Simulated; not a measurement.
# Ionisation potential and electron affinity of GaN (honeycomb monolayer)

Wanted: ionisation potential and electron affinity of GaN (honeycomb monolayer) from density functionals and G0W0.

Method: density functionals and G0W0, plane waves, PAW, Coulomb interaction cut off across the vacuum.

## Step 1: Starting point

The cell holds 2 atoms: 1 Ga and 1 N. Its edges and angles: a = 3.207 Å, b = 3.207 Å, c = 23.200 Å, α = 90.0°, β = 90.0°, γ = 120.0°. Vacuum lies along c.

The structure was relaxed with PBE-D3(BJ). The runs that relaxed it are not among those shown. The Coulomb interaction is cut off across the vacuum.

## Step 2: PBE, 9×9×1 mesh

Levels along a band path, at the cheap level, show where the edges lie and whether the meshes to come will hold them.

This step: DFT, PBE, plane waves, PAW; PAW set soft_1.

The input, input.yaml:

```yaml
crystal:
  lattice:
    - [3.2065922944, 0.0, 0.0]
    - [-1.6032961472, 2.7769903865, 0.0]
    - [0.0, 0.0, 23.2]
  atoms:
    - { symbol: Ga, position: [0.3333333333, 0.6666666667, 0.5] }
    - { symbol: "N", position: [0.6666666667, 0.3333333333, 0.5] }
  periodic: [true, true, false]
kpoints:
  mp_grid: { grid: [9, 9, 1] }
  band_path:
    path:
      - [0, 0, 0]
      - [0.5, 0, 0]
      - [0.3333333333333, 0.3333333333333, 0]
      - [0, 0, 0]
    npoints: 10
hamiltonian:
  xc: pbe
  pseudopotentials: { kind: paw, paw: { folder: soft_1 } }
scf:
  occupations: { method: fermi_dirac, width: 0.02 }
  n_extra_bands: 4
output:
  eigenvalues: true
  write_density: true
  write_potential: true
  elf: true
  volumetric_format: npy
```

The run is started by

```bash
dft run input.yaml --threads 4 --pin off --max-ram 17510MiB --backend cpu --events-out ev --progress --plain --runs-dir out
```

Numbers of over 12 decimals in the logs are rounded to 6 here.

Log:

```text
scf.n_extra_bands = 4 over 9 filled bands (N_el = 18.0): the run solves 13 bands
Engine: dft, aarch64-unknown-linux-gnu
Pseudopotentials: kind: paw
Pseudopotential: Ga, paw, valence charge 13, recommended cutoff 420 eV (normal), soft_1/Ga.paw
Pseudopotential: N, paw, valence charge 5, recommended cutoff 420 eV (normal), soft_1/N.paw
Functional definition: PBE
  parameter kappa = 0.804
  parameter beta = 0.066725
  exchange = pbe_x(kappa = kappa, mu = beta*pi^2/3)
  correlation = pbe_c(beta = beta)
Crystal: 2 atoms, lattice volume = 206.588 Å³
Basis set: ecut = 420 eV, 4085 PW (Γ)
Bands: 13, of which v1, the nominal top of the filled ones, is band 9 counted from 1 (8 counted from 0)
Symmetry: 12 space group operations
Space group: P-6m2 (ITA 187), of the structure as read, at distance tolerance 5.9e-5 Å
k-points: 12 of 81 (time reversal used)
Non-local potential: Ga, projectors of the file, l = 0: 2, l = 1: 2, l = 2: 3, l = 3: 1
Non-local potential: N, projectors of the file, l = 0: 2, l = 1: 2, l = 2: 1
PAW form: soft (Blöchl's): semilocal exchange-correlation on the pseudo side does not see the compensation charge
PAW one-centre angular grid: Ga, 590 points (default); XC on 64 Gauss nodes
PAW one-centre angular grid: N, 110 points (default); XC on 64 Gauss nodes
Initial density: superposition of atomic densities (neutral atoms: chi_scale 0, normalization atom)
Initial wavefunctions: pseudopotential atomic-orbital guess
Functional: x = pbe(κ = 0.804, μ = 0.219515), c = pbe(β = 0.066725)
SCF iter   1: F=—  HF=-4170.036303 eV  |F-HF|=—  |Δ(HF+E_count)|=         —  Δρ=6.18e-2  dr2=1.02e1  ethr=3.10e-3  ⟨swp⟩=8.2  Hψ=1278  notcnv=0
preconditioner: auto → none  [insulator: Δε(μ)=4.347 eV  Ē_g=16.962 eV  σ=0.020 eV  W_gap=1.00  n_scr=12 (ndim 8)  ℏωp=11.0 eV  f_vac=0.785  D(μ)=0.00/eV (n_scr^D=0)  ε∞_Penn≈1.4]
SCF iter   2: F=—  HF=-4168.235760 eV  |F-HF|=—  |Δ(HF+E_count)|=    1.80e0  Δρ=4.73e-2  dr2=4.02e0  ethr=3.10e-3  ⟨swp⟩=4.2  Hψ=526  notcnv=0
SCF iter   3: F=—  HF=-4167.226134 eV  |F-HF|=—  |Δ(HF+E_count)|=    1.01e0  Δρ=9.69e-3  dr2=1.15e-1  ethr=3.10e-3  ⟨swp⟩=3.0  Hψ=454  notcnv=0
SCF iter   4: F=—  HF=-4167.228039 eV  |F-HF|=—  |Δ(HF+E_count)|=   1.90e-3  Δρ=3.92e-3  dr2=2.84e-2  ethr=6.42e-4  ⟨swp⟩=4.3  Hψ=416  notcnv=0
SCF iter   5: F=—  HF=-4167.213116 eV  |F-HF|=—  |Δ(HF+E_count)|=   1.49e-2  Δρ=1.33e-3  dr2=5.20e-3  ethr=1.58e-4  ⟨swp⟩=3.1  Hψ=366  notcnv=0
SCF iter   6: F=—  HF=-4167.211722 eV  |F-HF|=—  |Δ(HF+E_count)|=   1.39e-3  Δρ=6.66e-4  dr2=1.08e-3  ethr=2.89e-5  ⟨swp⟩=3.2  Hψ=275  notcnv=0
SCF iter   7: F=—  HF=-4167.211432 eV  |F-HF|=—  |Δ(HF+E_count)|=   2.90e-4  Δρ=1.37e-4  dr2=3.89e-5  ethr=5.99e-6  ⟨swp⟩=3.5  Hψ=349  notcnv=0
SCF iter   8: F=—  HF=-4167.211408 eV  |F-HF|=—  |Δ(HF+E_count)|=   2.37e-5  Δρ=1.73e-5  dr2=3.76e-7  ethr=2.16e-7  ⟨swp⟩=3.4  Hψ=309  notcnv=0
SCF iter   9: F=-4167.211408 eV  HF=-4167.211408 eV  |F-HF|=3.83e-8  |Δ(HF+E_count)|=   1.65e-7  Δρ=4.77e-6  dr2=4.25e-8  ethr=5.56e-10  ⟨swp⟩=6.2  Hψ=875  notcnv=0
SCF 1 converged in 9 iterations: F = -4167.211408 eV  dr2 = 4.25e-8
[...]
NSCF: frozen V_eff on 31 k-points
WARN: The output density's exchange-correlation potential varies sharply where the density is thin. Do not read a vacuum level from v_tot or v_xc, or from such a field of the output density. On a cell that repeats whose density bears no net charge and no dipole along the vacuum's axis use v_es (v_loc + v_h of the components); under efield.dipole_correction with no amplitude use v_es + v_field, which holds any externa [...]
SCF converged after 9 iterations
Free energy (F): -4167.211408 eV
Harris-Foulkes:  -4167.211408 eV  (|F-HF|=3.83e-8)
Internal energy: -4167.211408 eV  (E = F + TS)
E sigma→0 (E₀):  -4167.211408 eV
Fermi energy:    -4.192021 eV
--- Per-component energies (eV) ---
  E_band       = -269.224737
  E_kinetic    = 238.440763
  E_local      = -18844.427920  (includes V_loc(G=0)·N_el)
  E_nonlocal   = -55.978653
  E_hartree    = 9477.062785
  E_xc         = -121.274068
  E_vxc        = -129.315206  (∫ρ·V_xc dr)
  E_paw        = -2122.313554  (= ΣΔE_a)
  E_vpaw       = -432.066878  (= ΣTr[D̂ρ^β])
  E_aug_tail   = 0.000673  (compensation charges beyond the density's cutoff)
  E_ewald      = 7261.278566
  E_smearing   = -0.000000  (= −TS)
  E_closure    = 0.000000  (closes the sum)
  Σ components = -4167.211408   (vs F -4167.211408, Δ=0.00e0)
--- Band table (eV; the first three rows and the last of 12) ---
  k-point 0: bands = [... 5 lower, -17.7452, -7.8756, -5.5781, -5.5781, -3.1057, -0.5216 (-0.5253°), -0.1329, 0.6282]
  k-point 1: bands = [... 5 lower, -17.6784, -7.6812, -6.5837, -5.8239, -2.3939, -0.3555 (-0.3580°), 0.1728, 0.8225]
  k-point 2: bands = [... 5 lower, -17.4604, -8.3486, -7.1358, -6.3935, -1.3502, 0.0024 (0.0020°), 0.9465, 1.3664]
  k-point 11: bands = [... 5 lower, -16.2070, -10.8450, -9.5479, -5.2922, -0.2078, 2.1295, 3.5938, 4.0741]
  ° read free of the cell's end (the report's vacuum.weakly_bound_levels)
```

The job ended after 2.2 s (4 threads of Arm Neoverse V1, shared host; peak memory 0.41 GiB).

Reading the cycles: dr2 is the Hartree energy of the density residual (eV), the measure of convergence; HF is the Harris–Foulkes estimate of the energy, which meets the free energy F at convergence.

This step gave:

- filled bands: 9
- gap: 2.186 eV
- valence top at: K
- conduction bottom at: Γ
- least direct gap: 2.472 eV
- cell height: 23.2 Å
- thickness between outer atoms: 0 Å
- ionisation potential (top face): 5.292 eV
- electron affinity (top face): 3.106 eV

The gap is indirect, with the least direct gap 0.29 eV higher.

The planar mean of the electrostatic potential energy by height above the sheet's middle:

height above the sheet's middle (Å), planar mean of the electrostatic potential energy (eV) and a bar from the least value:
```
     -4.0       0.00 ##############################
     -3.5       0.00 ##############################
     -3.0      -0.01 ##############################
     -2.5      -0.04 ##############################
     -2.0      -0.16 #############################
     -1.5      -0.66 ############################
     -1.0      -2.88 #####################
     -0.5      -7.78 ####
      0.0      -9.13 
      0.5      -7.78 ####
      1.0      -2.88 #####################
      1.5      -0.66 ############################
      2.0      -0.16 #############################
      2.5      -0.04 ##############################
      3.0      -0.01 ##############################
      3.5       0.00 ##############################
      4.0       0.00 ##############################
```

## Step 3: HSE06, 6×6×1 mesh

HSE06 mixes in a quarter of exact exchange at short range. Exchange couples all pairs of k points, which makes a full band path dear, so levels are read on the mesh and at chosen points.

This step: DFT, HSE06, plane waves, PAW; PAW set soft_1.

The input, input.yaml:

```yaml
crystal:
  lattice:
    - [3.2065922944, 0.0, 0.0]
    - [-1.6032961472, 2.7769903865, 0.0]
    - [0.0, 0.0, 23.2]
  atoms:
    - { symbol: Ga, position: [0.3333333333, 0.6666666667, 0.5] }
    - { symbol: "N", position: [0.6666666667, 0.3333333333, 0.5] }
  periodic: [true, true, false]
kpoints:
  mp_grid: { grid: [6, 6, 1] }
  band_path:
    path: [[0.0, 0.0, 0.0], [0.5, 0.0, 0.0], [0.3333333333, 0.3333333333, 0.0]]
    npoints: 1
hamiltonian:
  xc: hse06
  pseudopotentials: { kind: paw, paw: { folder: soft_1 } }
scf:
  occupations: { method: fixed }
  n_extra_bands: 4
output:
  eigenvalues: true
```

Log:

```text
[...]
davidson cushion auto → on  (no smearing: the cushion is to keep the highest requested band from converging to the state above it; pin scf.eigensolver.cushion to override)
Crystal: 2 atoms, lattice volume = 206.588 Å³
Basis set: ecut = 420 eV, 4085 PW (Γ)
Bands: 13, of which v1, the nominal top of the filled ones, is band 9 counted from 1 (8 counted from 0)
Symmetry: 12 space group operations
[...]
k-points: 7 of 36 (time reversal used)
[...]
iter 1 solved again at ethr=5.66e-2 eV; its pass at ethr=1.00e-1 eV (dr2=1.02e1 eV) is discarded
[...]
SCF iter   7: F=-4167.211589 eV  HF=-4167.211593 eV  |F-HF|=4.21e-6  |Δ(HF+E_count)|=   3.40e-4  Δρ=6.21e-5  dr2=6.62e-6  ethr=5.96e-6  ⟨swp⟩=3.9  Hψ=250  notcnv=0  defer=1
SCF 1 stopped early in 7 iterations: F = -4167.211589 eV  dr2 = 6.62e-6
[...]
NSCF: frozen V_eff on 3 k-points
hybrid SCF converged: 2 outer / 10 inner (+7 warm-up), last move |dexx| = 4.45e-7 eV, tail = 5.23e-8 eV
Stability not checked: this state was not tested for a lower state beside it, because the functional holds exact exchange (a hybrid, or Hartree-Fock), whose exchange loop this test does not read (fock_operator; see scf.lower_state_search)
Free energy (F): -4167.595082 eV
Frozen-core exchange: fock
[...]
Internal energy: -4167.595082 eV  (E = F + TS)
E sigma→0 (E₀):  -4167.595082 eV
Fermi energy:    -5.999191 eV
[...]
--- Band table (eV; the first three rows and the last of 7) ---
  k-point 0: bands = [... 5 lower, -20.2312, -8.7429, -6.2389, -6.2389, -2.5624, -0.3335, 0.0383, 0.7293]
  k-point 1: bands = [... 5 lower, -20.0208, -8.2805, -8.1727, -6.7800, -1.3792, 0.0783, 0.7025, 1.1762]
  k-point 2: bands = [... 5 lower, -19.3609, -11.0090, -7.7206, -7.1353, 0.1360, 0.5178, 2.1191, 2.3842]
  k-point 6: bands = [... 5 lower, -18.4445, -11.7863, -10.4783, -5.9992, 0.4211, 3.0923, 3.9703, 4.6991]
  the weakly bound empty levels are not read free of the cell's end (exact_exchange)
```

Run time: 27 s. Hardware: 4 threads; peak memory 2 GiB.

Numbers from this step:

* gap: 3.437 eV
* valence top at: K
* conduction bottom at: Γ
* least direct gap: 3.676 eV
* cell height: 23.2 Å
* thickness between outer atoms: 0 Å
* ionisation potential (top face): 5.999 eV
* electron affinity (top face): 2.562 eV
* exact-exchange fraction: 0.25

The gap stands +1.25 eV against PBE.

## Step 4: G0W0@PBE, 132 bands, 6×6×1 mesh

G0W0 replaces the xc potential by the self-energy, built once from these orbitals. Only a window of levels is corrected, while the sums run over the empty bands that the input names. This step takes PAW set soft_1 files.

This step: G0W0 on PBE, plane waves, PAW; PAW set soft_1.

The input, input.yaml:

```yaml
crystal:
  lattice:
    - [3.2065922944, 0.0, 0.0]
    - [-1.6032961472, 2.7769903865, 0.0]
    - [0.0, 0.0, 23.2]
  atoms:
    - { symbol: Ga, position: [0.3333333333, 0.6666666667, 0.5] }
    - { symbol: "N", position: [0.6666666667, 0.3333333333, 0.5] }
  periodic: [true, true, false]
kpoints:
  mp_grid: { grid: [6, 6, 1] }
hamiltonian:
  xc: pbe
  pseudopotentials: { kind: paw, paw: { folder: soft_1 } }
scf:
  occupations: { method: fixed }
gw:
  n_empty_bands: 123
  ecut_chi: 41
  qp_bands: [v2, c2]
  qp_kpoints: band_edges
  screening: { model: contour_deformation }
```

Log:

```text
[...]
Crystal: 2 atoms, lattice volume = 206.588 Å³
Basis set: ecut = 420 eV, 4085 PW (Γ)
Bands: 13, of which v1, the nominal top of the filled ones, is band 9 counted from 1 (8 counted from 0)
Symmetry: 12 space group operations
[...]
k-points: 7 of 36 (time reversal used)
[...]
5    11      0.9469    -8.4489    -3.5299   -13.3892  0.7687     2.4519     2.3575  root
     6     8     -9.5423   -20.1224     4.0037   -15.2757  0.6989   -10.4203   -10.3854  root
     6     9     -5.2870   -21.1012     3.2615   -17.1124  0.7392    -6.0307    -6.0143  root
     6    10     -0.2060    -5.2416    -3.3119    -9.6645  0.7894     0.9468     0.9050  root
     6    11      2.1341    -9.4711    -4.1807   -15.2785  0.7435     3.9529     3.7607  root ?
[key lines of the parts left out:]
SCF converged after 9 iterations
Free energy (F): -4167.207584 eV
Fermi energy:    -5.286997 eV
```

Wall time 15 s (4 threads); peak memory 0.83 GiB.

Numbers from this step:

```
bands summed                                 : 132
plane waves in the screening matrix          : 127
G0W0 gap on the mesh                         : 4.005 eV
k of the valence top                         : 0.3333, 0.3333, 0
k of the conduction bottom                   : 0, 0, 0
starting gap on the mesh                     : 2.185 eV
least direct G0W0 gap on the computed points : 4.238 eV
```

The gap on the mesh goes from 2.18 eV to 4.00 eV, a correction of +1.82 eV. Between the two edge states, bare exchange in place of the xc potential would open the gap by 7.85 eV, and correlation takes back 6.03 eV.

## Step 5: G0W0@PBE, 313 bands, 6×6×1 mesh

Bands and screening cutoff are moved together, since each hides the error of the other.

Edit input.yaml of step 4 so:

```diff
@@ -16,5 +16,6 @@
   occupations: { method: fixed }
+  convergence: { dr2_threshold: 1.0e-10 }
 gw:
-  n_empty_bands: 123
-  ecut_chi: 41
+  n_empty_bands: 304
+  ecut_chi: 75.0
   qp_bands: [v2, c2]
```

Log:

```text
[...]
Crystal: 2 atoms, lattice volume = 206.588 Å³
Basis set: ecut = 420 eV, 4085 PW (Γ)
Bands: 13, of which v1, the nominal top of the filled ones, is band 9 counted from 1 (8 counted from 0)
Symmetry: 12 space group operations
[...]
k-points: 7 of 36 (time reversal used)
[...]
5    11      0.9468    -8.4489    -3.6956   -13.3892  0.7667     2.2503     2.1916  root
     6     8     -9.5425   -20.1224     3.7811   -15.2756  0.6996   -10.6652   -10.6081  root
     6     9     -5.2870   -21.1011     3.0788   -17.1124  0.7326    -6.2234    -6.1969  root
     6    10     -0.2061    -5.2417    -3.5084    -9.6645  0.7889     0.7340     0.7084  root
     6    11      2.1340    -9.4711    -4.4043   -15.2785  0.7386     3.6675     3.5371  root ?
[key lines of the parts left out:]
SCF converged after 11 iterations
Free energy (F): -4167.207584 eV
Fermi energy:    -5.287048 eV
```

The job ended after 73 s (4 threads; peak memory 2 GiB; 4.8 min of CPU time).

Numbers from this step:

```
bands summed                                 : 313
plane waves in the screening matrix          : 297
G0W0 gap on the mesh                         : 4.136 eV
k of the valence top                         : 0.3333, 0.3333, 0
k of the conduction bottom                   : 0, 0, 0
starting gap on the mesh                     : 2.185 eV
least direct G0W0 gap on the computed points : 4.419 eV
```

Against the run with 6×6×1 mesh, 123 empty bands, screening to 41 eV, PAW set soft_1 files, the gap moves by +0.13 eV.

## Step 6: Edges on one scale

Energies in eV below the vacuum level of the top face. Times are wall times on 4 threads of Arm Neoverse V1, shared host, good to a factor of about two.

```
              level   mesh  ionisation potential  electron affinity  difference   time
                PBE  9×9×1                  5.29               3.11        2.19  2.2 s
              HSE06  6×6×1                  6.00               2.56        3.44   27 s
G0W0@PBE, 132 bands  6×6×1                  6.01               2.01        4.00   15 s
G0W0@PBE, 313 bands  6×6×1                  6.20               2.06        4.14   73 s
```

## Step 7: Results

- PBE: IP 5.29 eV, EA 3.11 eV
- HSE06: IP 6.00 eV, EA 2.56 eV
- G0W0@PBE, 313 bands (short of the band limit): IP 6.20 eV, EA 2.06 eV
- estimated G0W0 limit: IP 6.33 eV, EA 2.10 eV
- known limits: not at the basis limit; coarse mesh for a sheet; no spin-orbit coupling

What this shows: From 132 to 313 bands the ionisation potential grows by +0.18 eV while the gap changes by +0.13 eV. A line in one over the bands estimates limits of 6.33 eV and 2.10 eV. Against PBE, G0W0 at that limit moves the valence edge by −1.04 eV and the conduction edge by +1.01 eV. Absolute G0W0 levels, the valence edge above all, usually converge more slowly with bands than the gap, and all values hold for this one mesh. The mesh in the plane is coarse for a sheet; gap and any exciton binding can still move on denser ones. The many-body steps are scalar-relativistic: spin-orbit coupling is not in them.

[Paths, hosts, dates, memory and timing lines, banners, echoed tables and standing remarks are left out of the program output.]

[Logs are printed without paths, hosts, clocks, repeated set-up lines and the standing remarks that a program may print on its own settings, such as how far it seeks lower states.]

[Runs of the session that timed out or met a known fault of the program may be left out.]

[Cells called generated may have been cut or substituted from an entry of the Crystallography Open Database or the Materials Project.]

[Hosts, paths, dates, database ids (printed as entryN), source tags and the programs' standing remarks are cut or masked in the printed files.]
